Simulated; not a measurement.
# Calculated records

## Lattice dynamics of CdH2 (model cell, started as fluorite)

Symmetry: Fm-3m, No. 225, cubic system. Conventional cell: a = 5.015 Å, b = 5.015 Å, c = 5.015 Å, α = 90.00°, β = 90.00°, γ = 90.00°. Nearest to Cd lie 8 H at 2.17 Å. H has 4 Cd at 2.17 Å nearest. Farther neighbours are not listed.

```
method                                                  : DFT PBEsol, scalar-relativistic, plane waves, PAW
program                                                 : unnamed code
settings of one run                                     : cutoff 420 eV, 16×16×16 k-mesh, 4×4×4 q-mesh, Methfessel-Paxton occupations, smearing width 0.2 eV
cost                                                    : 5 runs, 6.7 min in all on 4 threads of Arm Neoverse V1, shared host (the runs of this entry)
notes                                                   : The structure was built from a prototype and need not be the compound’s stable phase. The program’s warnings: phonon interpolation lacks quadrupole term and vibrations at or below zero. With no gap, or one that is small against the smearing, the frequencies hang on the k mesh and the smearing, most of all near Kohn anomalies. The starting cell was built on a prototype and not taken from a measurement, so the phase need not exist. These are harmonic frequencies at zero temperature: anharmonic shifts, linewidths and thermal expansion are left out.
space group after relaxation (within 0.01 Å)            : Fm-3m
volume per atom                                         : 10.5 Å³
electronic character                                    : no gap on this mesh
highest optical mode at the zone centre (no LO-TO term) : 664 cm⁻¹
lowest optical zone-centre mode                         : -220 cm⁻¹
lowest mode on the q mesh (acoustic modes at Γ apart)   : -1767 cm⁻¹
highest frequency on the path or at a solved wavevector : 977 cm⁻¹
imaginary modes on the 4×4×4 q mesh                     : yes
```

Modes are clearly imaginary (beyond 10i cm⁻¹) at 7 of the 8 irreducible wavevectors, most at q = (0, -0.5, -0.5) (1767.4i cm⁻¹), so this structure is not a minimum of the energy. The optical modes at Γ span -220 to 664 cm⁻¹ (negative means imaginary).

[Logs are printed without paths, hosts, clocks, repeated set-up lines and the standing remarks that a program may print on its own settings, such as how far it seeks lower states.]

[Hosts, paths, dates, database ids (printed as entryN), source tags and the programs' standing remarks are cut or masked in the printed files.]
